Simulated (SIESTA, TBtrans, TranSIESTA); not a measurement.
# Green-function transport: 7 atomic layers of GaAs(001), As-terminated, between Pd(100) leads (relaxed at zero bias, lead layers held), part 2 of 3

Which level of theory is enough for the transmission of 7 atomic layers of GaAs(001), As-terminated, between Pd(100) leads (relaxed at zero bias, lead layers held)? The current runs along the third cell vector; the first and last atoms are layers of the leads.

SIESTA 5.4.2, TranSIESTA 5.4.2 and TBtrans 5.4.2; PBE, numerical atomic orbitals (DZP), PseudoDojo norm-conserving files converted to PSML; other levels are named step by step (the session's first sound run).

So far. Step 4 (The junction at zero bias): The cycle met its tolerances with 280 electrons missing, so this case is not a sound solution and its transmission is not used. The charge balance is the check that shows it. Step 5 (Self-consistent junction, 0 V, case periodic cell): Counted from each run's Fermi level, the end layer's on-site energies lie 0.0097 eV from those of the bulk electrode, a small step on average.

In doubt: a PseudoDojo file used here is known to give poor structures and forces (steps 6, 7, 8, 11, 12), which bears on pressures, cells, forces and phonons.

## (6) Transmission at zero bias

This step: PBE, numerical atomic orbitals (DZP), PseudoDojo norm-conserving files converted to PSML; Hamiltonian of the periodic cell between leads' self-energies (TBtrans 5.4.2).

T(E) comes from the Green function of the saved Hamiltonian with both leads attached, energy by energy.

The input, TBT.fdf:

```
TS.Voltage 0 eV
TBT.HS DEV.TSHS
%block TBT.k
  14 0 0 0.0
  0 14 0 0.0
  0 0 1 0.0
%endblock TBT.k
%block TBT.Contour.line
  from -0.62 eV to 0.62 eV
  delta 0.04 eV
  method mid-rule
%endblock TBT.Contour.line
TBT.T.Bulk true
TBT.DOS.Gf true
TBT.T.Eig 0
TBT.Elecs.Eta 0.0001 eV
%include DEV.fdf
```

Started as:

```bash
> OMP_NUM_THREADS=1 mpirun -n 4 tbtrans TBT.fdf > periodic.tbt0.out
```

The job ended after 5 min (4 MPI ranks of Arm Neoverse V1, shared host; peak memory 0.24 GiB).

This step gave:

* transmission at the Fermi level: 0.2152
* open channels of the lead: 3.163
* conductance: 0.2273 G₀
* conductance per area: 1.13e14 S/m²

One spin. The transmission by energy, zero at the Fermi level:

```
energy (eV)  transmission
     -0.600         0.242
     -0.560         0.253
     -0.520         0.274
     -0.480         0.262
     -0.440         0.254
     -0.400         0.284
     -0.360         0.311
     -0.320         0.339
     -0.280         0.349
     -0.240         0.284
     -0.200         0.304
     -0.160         0.298
     -0.120         0.279
     -0.080         0.236
     -0.040         0.217
      0.000         0.215
      0.040         0.246
      0.080         0.236
      0.120         0.232
      0.160         0.203
      0.200         0.159
      0.240         0.133
      0.280         0.129
      0.320         0.148
      0.360         0.133
      0.400         0.115
      0.440         0.116
      0.480         0.129
      0.520         0.156
      0.560         0.172
      0.600         0.201
```

At the mean Fermi level; k in fractions of b1, b2. Transmission by k, the first 40 of 100 rows:

```
      k1       k2    weight        t
 -0.4286        0    0.0102   0.6014
 -0.3571        0    0.0102   0.3707
 -0.2857        0    0.0102   0.1795
 -0.2143        0    0.0102   0.1452
 -0.1429        0    0.0102   0.3316
-0.07143        0    0.0102   0.9933
       0        0  0.005102   0.9931
     0.5        0  0.005102   0.6894
 -0.4286  0.07143    0.0102   0.7453
 -0.3571  0.07143    0.0102   0.3618
 -0.2857  0.07143    0.0102   0.2228
 -0.2143  0.07143    0.0102   0.3681
 -0.1429  0.07143    0.0102  0.04125
-0.07143  0.07143    0.0102    1.031
       0  0.07143    0.0102   0.9809
 0.07143  0.07143    0.0102    1.031
  0.1429  0.07143    0.0102  0.04125
  0.2143  0.07143    0.0102   0.3681
  0.2857  0.07143    0.0102   0.2228
  0.3571  0.07143    0.0102   0.3618
  0.4286  0.07143    0.0102   0.7453
     0.5  0.07143    0.0102   0.8567
 -0.4286   0.1429    0.0102  0.05294
 -0.3571   0.1429    0.0102   0.1263
 -0.2857   0.1429    0.0102   0.1173
 -0.2143   0.1429    0.0102   0.2472
 -0.1429   0.1429    0.0102   0.6004
-0.07143   0.1429    0.0102  0.08828
       0   0.1429    0.0102   0.3314
 0.07143   0.1429    0.0102  0.08828
  0.1429   0.1429    0.0102   0.6004
  0.2143   0.1429    0.0102   0.2472
  0.2857   0.1429    0.0102   0.1173
  0.3571   0.1429    0.0102   0.1263
  0.4286   0.1429    0.0102  0.05294
     0.5   0.1429    0.0102   0.2044
 -0.4286   0.2143    0.0102  0.02025
 -0.3571   0.2143    0.0102  0.00272
 -0.2857   0.2143    0.0102  0.02328
 -0.2143   0.2143    0.0102  0.04396
```

Mulliken DOS an atom, one spin over height of the atomic layer and energy from the Fermi level.

Ten even steps from '0' (0.0 states/eV) to '9' (29.0 states/eV), each cell a mean:
```
900000000000
300000000000
200000000000
100000000000
200000000000
600000000000
200000000000
400000000000
600000000000
800000000000
800000000000
500000000000
400000000000
400000000000
300000000000
300000000000
200000000000
300000000000
500000000000
500000000000
300000000000
200000000000
```
Columns: height of the atomic layer (Å) from 8.87 to 27.2 (not evenly spaced); rows upwards: energy from the Fermi level (eV) from -0.6 to 0.6.

One spin. Table of open channels of the lead by energy, zero at the Fermi level:

energy (eV), open channels of the lead and a bar from the least value:
```
   -0.600       4.65 ############################
   -0.560       4.42 ##########################
   -0.520       4.45 ##########################
   -0.480       4.57 ###########################
   -0.440       4.55 ###########################
   -0.400       4.77 #############################
   -0.360       4.65 ############################
   -0.320       4.73 ############################
   -0.280       4.79 #############################
   -0.240       4.61 ###########################
   -0.200       4.65 ############################
   -0.160       4.95 ##############################
   -0.120       4.61 ###########################
   -0.080       4.26 ########################
   -0.040       3.65 ####################
    0.000       3.16 ################
    0.040       2.69 ############
    0.080       2.27 #########
    0.120       1.98 ######
    0.160       1.98 ######
    0.200       1.68 ####
    0.240       1.47 ##
    0.280       1.19 
    0.320       1.19 
    0.360       1.19 
    0.400       1.23 
    0.440       1.31 #
    0.480       1.31 #
    0.520       1.31 #
    0.560       1.29 #
    0.600       1.29 #
```

One spin; device region. Table of density of states, device by energy, zero at the Fermi level; read off at these points:

```
energy (eV)  density of states, device (states/eV)
     -0.600                                   22.0
     -0.560                                   23.4
     -0.520                                   29.1
     -0.480                                   41.5
     -0.440                                   43.8
     -0.400                                   28.6
     -0.360                                   25.7
     -0.320                                   24.9
     -0.280                                   28.1
     -0.240                                   27.6
     -0.200                                   30.3
     -0.160                                   33.2
     -0.120                                   35.8
     -0.080                                   33.5
     -0.040                                   36.4
      0.000                                   42.9
      0.040                                   59.2
      0.080                                   54.0
      0.120                                   41.6
      0.160                                   36.3
      0.200                                   25.9
      0.240                                   17.0
      0.280                                   19.2
      0.320                                   50.2
      0.360                                   16.1
      0.400                                   11.9
      0.440                                   10.9
      0.480                                   11.8
      0.520                                   30.9
      0.560                                   14.3
      0.600                                   74.5
```

The conductance is 0.227 G0. The layers next to the electrodes carry up to 268 times the density of states of their neighbours, as a mean over the energy window, which a clean join to the bulk electrodes would not give, so these densities of states aren't the junction's own. In two junctions of this kind that were run again with their own Hamiltonian in the electrode layers, the excess vanished and the conductance moved by 4 and 5 % (one of them with a smaller broadening too); single k-points can move more. By hand: With G0 = 2e²/h = 77.48 µS, G = 0.227 × 77.48 µS = 17.6 µS, a resistance of 56.8 kΩ a cell. Per area that is a resistance of 0.00882 Ω µm², or 8.19 fΩ m² once the contact resistance of the lead's 3.189 channels (thermal mean) is taken off.

## (7) The junction at zero bias, case basis SZP, periodic cell

This step: PBE, numerical atomic orbitals (SZP), PseudoDojo norm-conserving files converted to PSML; periodic run of the junction (SIESTA 5.4.2).

Changed here: basis SZP, periodic cell. A smaller basis is cheaper as a rule and a larger one more complete; the conductance shows what that is worth. The electrode was run again at this level first.

The input, DEV.fdf:

```
SystemLabel DEV
NumberOfAtoms 33
NumberOfSpecies 3
%block ChemicalSpeciesLabel
  1 46 Pd
  2 33 As
  3 31 Ga
%endblock ChemicalSpeciesLabel
LatticeConstant 1.0 Ang
%block LatticeVectors
  3.940000 0.000000 0.000000
  0.000000 3.940000 0.000000
  0.000000 0.000000 36.080043
%endblock LatticeVectors
AtomicCoordinatesFormat Ang
%block AtomicCoordinatesAndAtomicSpecies
  0.000000 0.000000 0.985000 1
  1.970000 1.970000 0.985000 1
  1.970000 0.000000 2.955000 1
  0.000000 1.970000 2.955000 1
  0.000000 0.000000 4.925000 1
  1.970000 1.970000 4.925000 1
  1.970000 0.000000 6.895000 1
  0.000000 1.970000 6.895000 1
  0.000000 0.000000 8.889706 1
  1.970000 1.970000 8.846423 1
  1.970000 -0.000000 10.797865 1
  0.000000 1.970000 10.929949 1
  -0.000000 0.000000 12.471127 2
  1.970000 -0.000000 14.085402 3
  1.970000 1.970000 15.569842 2
  0.000000 1.970000 17.054448 3
  0.000000 0.000000 18.539561 2
  1.970000 0.000000 20.023806 3
  1.970000 1.970000 21.640262 2
  1.970000 0.000000 23.311842 1
  0.000000 1.970000 23.181937 1
  0.000000 -0.000000 25.263829 1
  1.970000 1.970000 25.219051 1
  1.970000 -0.000000 27.208010 1
  -0.000000 1.970000 27.222781 1
  0.000000 0.000000 29.185043 1
  1.970000 1.970000 29.185043 1
  1.970000 0.000000 31.155043 1
  0.000000 1.970000 31.155043 1
  0.000000 0.000000 33.125043 1
  1.970000 1.970000 33.125043 1
  1.970000 0.000000 35.095043 1
  0.000000 1.970000 35.095043 1
%endblock AtomicCoordinatesAndAtomicSpecies
XC.Functional GGA
XC.Authors PBE
PAO.BasisSize SZP
PAO.EnergyShift 0.01 Ry
PAO.SplitNorm 0.15
Mesh.Cutoff 300 Ry
ElectronicTemperature 300 K
Spin non-polarized
MaxSCFIterations 200
SCF.MustConverge true
SCF.DM.Tolerance 0.0001
SCF.H.Tolerance 0.001 eV
SCF.Mixer.Method Pulay
SCF.Mixer.Weight 0.05
SCF.Mixer.History 10
WriteMullikenPop 1
%block kgrid.MonkhorstPack
  8 0 0 0.0
  0 8 0 0.0
  0 0 2 0.0
%endblock kgrid.MonkhorstPack
%block TS.Elecs
  Left
  Right
%endblock TS.Elecs
%block TS.Elec.Left
  HS ELEC.TSHS
  DM-init bulk
  chemical-potential Left
  semi-inf-direction -A3
  electrode-position 1
  bulk true
  Eta 0.0001 eV
  Out-of-core true
  tbt.Out-of-core false
%endblock TS.Elec.Left
%block TS.Elec.Right
  HS ELEC.TSHS
  DM-init bulk
  chemical-potential Right
  semi-inf-direction +A3
  electrode-position end -1
  bulk true
  Eta 0.0001 eV
  Out-of-core true
  tbt.Out-of-core false
%endblock TS.Elec.Right
%block TS.ChemPots
  Left
  Right
%endblock TS.ChemPots
%block TS.ChemPot.Left
  mu V/2
  contour.eq
    begin
      C-Left
      T-Left
    end
%endblock TS.ChemPot.Left
%block TS.Contour.C-Left
  part circle
  from -110.0 eV + V/2 to -10 kT + V/2
  points 40
  method g-legendre
%endblock TS.Contour.C-Left
%block TS.Contour.T-Left
  part tail
  from prev to inf
  points 10
  method g-fermi
%endblock TS.Contour.T-Left
%block TS.ChemPot.Right
  mu -V/2
  contour.eq
    begin
      C-Right
      T-Right
    end
%endblock TS.ChemPot.Right
%block TS.Contour.C-Right
  part circle
  from -110.0 eV - V/2 to -10 kT - V/2
  points 40
  method g-legendre
%endblock TS.Contour.C-Right
%block TS.Contour.T-Right
  part tail
  from prev to inf
  points 10
  method g-fermi
%endblock TS.Contour.T-Right
TS.Elecs.Neglect.Principal true
TS.Contours.Eq.Pole 2.5 eV
%block TS.Contours.nEq
  neq
%endblock TS.Contours.nEq
%block TS.Contour.nEq.neq
  part line
  from -|V|/2 - 5 kT to |V|/2 + 5 kT
  delta 0.02 eV
  method mid-rule
%endblock TS.Contour.nEq.neq
Diag.ParallelOverK true
SaveElectrostaticPotential true
DM.UseSaveDM true
SolutionMethod diagon
TS.HS.Save true
```

Started as:

```bash
> OMP_NUM_THREADS=1 mpirun -n 4 siesta DEV.fdf > szp.scf0.out
```

Wall time 5.3 min (4 MPI ranks); peak memory 1.4 GiB.

Counted from each run's Fermi level, the end layer's on-site energies lie 0.015 eV from those of the bulk electrode, a small step on average. The largest force on an atom between the electrode layers is 0.30 eV/Å.

## (8) T(E) at 0 V

This step: PBE, numerical atomic orbitals (SZP), PseudoDojo norm-conserving files converted to PSML; Hamiltonian of the periodic cell between leads' self-energies (TBtrans 5.4.2).

TBT.fdf is that of step 6.

Started as:

```bash
> OMP_NUM_THREADS=1 mpirun -n 4 tbtrans TBT.fdf > szp.tbt0.out
```

Wall time 1.7 min (4 MPI ranks); peak memory 0.2 GiB.

One spin. Transmission against energy, zero at the Fermi level:

energy (eV), transmission and a bar from the least value:
```
   -0.600      0.244 #################
   -0.560      0.249 ##################
   -0.520      0.277 #####################
   -0.480      0.257 ###################
   -0.440      0.290 #######################
   -0.400      0.297 ########################
   -0.360      0.329 ############################
   -0.320      0.345 ##############################
   -0.280      0.321 ###########################
   -0.240      0.277 #####################
   -0.200      0.278 ######################
   -0.160      0.302 #########################
   -0.120      0.276 #####################
   -0.080      0.217 ##############
   -0.040      0.221 ##############
    0.000      0.213 #############
    0.040      0.228 ###############
    0.080      0.236 ################
    0.120      0.208 #############
    0.160      0.178 #########
    0.200      0.110 
    0.240      0.129 ##
    0.280      0.138 ####
    0.320      0.150 #####
    0.360      0.136 ###
    0.400      0.117 #
    0.440      0.113 
    0.480      0.122 ##
    0.520      0.137 ###
    0.560      0.153 ######
    0.600      0.186 ##########
```

The conductance is 0.221 G0, 2.5 % under that of the case periodic cell. Per area that is a resistance of 0.00905 Ω µm², or 8.39 fΩ m² once the contact resistance of the lead's 3.059 channels (thermal mean) is taken off.

## (9) Self-consistent junction, 0 V, case functional LDA, periodic cell

This step: LDA, numerical atomic orbitals (DZP), PseudoDojo norm-conserving files converted to PSML; periodic run of the junction (SIESTA 5.4.2).

Changed here: functional LDA, periodic cell. The functional moves the levels of the channel against the Fermi level. The electrode was run again at this level first.

Changes to DEV.fdf since step 7:

```diff
@@ -50,5 +50,5 @@
 %endblock AtomicCoordinatesAndAtomicSpecies
-XC.Functional GGA
-XC.Authors PBE
-PAO.BasisSize SZP
+XC.Functional LDA
+XC.Authors PW92
+PAO.BasisSize DZP
 PAO.EnergyShift 0.01 Ry
```

Started as:

```bash
> OMP_NUM_THREADS=1 mpirun -n 4 siesta DEV.fdf > lda.scf0.out
```

Wall time 13 min (4 MPI ranks); peak memory 1.6 GiB.

Counted from each run's Fermi level, the end layer's on-site energies lie 0.010 eV from those of the bulk electrode, a small step on average. The largest force on an atom between the electrode layers is 0.45 eV/Å.

## (10) T(E) at 0 V (run 2)

This step: LDA, numerical atomic orbitals (DZP), PseudoDojo norm-conserving files converted to PSML; Hamiltonian of the periodic cell between leads' self-energies (TBtrans 5.4.2).

TBT.fdf is that of step 8.

Started as:

```bash
> OMP_NUM_THREADS=1 mpirun -n 4 tbtrans TBT.fdf > lda.tbt0.out
```

Wall time 5.3 min (4 MPI ranks); peak memory 0.23 GiB.

One spin. Transmission against energy, zero at the Fermi level:

```
energy (eV)  transmission
     -0.600         0.261
     -0.560         0.280
     -0.520         0.285
     -0.480         0.271
     -0.440         0.276
     -0.400         0.309
     -0.360         0.335
     -0.320         0.350
     -0.280         0.367
     -0.240         0.307
     -0.200         0.321
     -0.160         0.324
     -0.120         0.310
     -0.080         0.265
     -0.040         0.248
      0.000         0.252
      0.040         0.265
      0.080         0.264
      0.120         0.265
      0.160         0.235
      0.200         0.181
      0.240         0.152
      0.280         0.150
      0.320         0.165
      0.360         0.165
      0.400         0.141
      0.440         0.140
      0.480         0.152
      0.520         0.172
      0.560         0.199
      0.600         0.225
```

The conductance is 0.257 G0, 13 % over that of the case periodic cell. The layers next to the electrodes carry up to 190 times the density of states of their neighbours, as a mean over the energy window, which a clean join to the bulk electrodes would not give, so these densities of states aren't the junction's own. In two junctions of this kind that were run again with their own Hamiltonian in the electrode layers, the excess vanished and the conductance moved by 4 and 5 % (one of them with a smaller broadening too); single k-points can move more. Per area that is a resistance of 0.00778 Ω µm², or 7.18 fΩ m² once the contact resistance of the lead's 3.318 channels (thermal mean) is taken off.

## (11) The junction at zero bias

This step: PBE, numerical atomic orbitals (DZP), PseudoDojo norm-conserving files converted to PSML; periodic run of the junction (SIESTA 5.4.2).

 The transverse mesh named in this case acts in the transmission step alone.

Changes to DEV.fdf since step 9:

```diff
@@ -50,4 +50,4 @@
 %endblock AtomicCoordinatesAndAtomicSpecies
-XC.Functional LDA
-XC.Authors PW92
+XC.Functional GGA
+XC.Authors PBE
 PAO.BasisSize DZP
```

Started as:

```bash
> OMP_NUM_THREADS=1 mpirun -n 4 siesta DEV.fdf > dense.scf0.out
```

Run time: 13 min. Hardware: 4 MPI ranks; peak memory 1.6 GiB.

Counted from each run's Fermi level, the end layer's on-site energies lie 0.0097 eV from those of the bulk electrode, a small step on average.

## (12) T(E) at 0 V (run 3)

This step: PBE, numerical atomic orbitals (DZP), PseudoDojo norm-conserving files converted to PSML; Hamiltonian of the periodic cell between leads' self-energies (TBtrans 5.4.2).

Changes to TBT.fdf since step 10:

```diff
@@ -3,4 +3,4 @@
 %block TBT.k
-  14 0 0 0.0
-  0 14 0 0.0
+  28 0 0 0.0
+  0 28 0 0.0
   0 0 1 0.0
```

Started as:

```bash
> OMP_NUM_THREADS=1 mpirun -n 4 tbtrans TBT.fdf > dense.tbt0.out
```

Run time: 20 min. Hardware: 4 MPI ranks; peak memory 0.24 GiB.

(Continued in part 3 of 3.)

[Logs are printed without paths, hosts, clocks, repeated set-up lines and the standing remarks that a program may print on its own settings, such as how far it seeks lower states.]

[Hosts, paths, dates, database ids (printed as entryN), source tags and the programs' standing remarks are cut or masked in the printed files.]
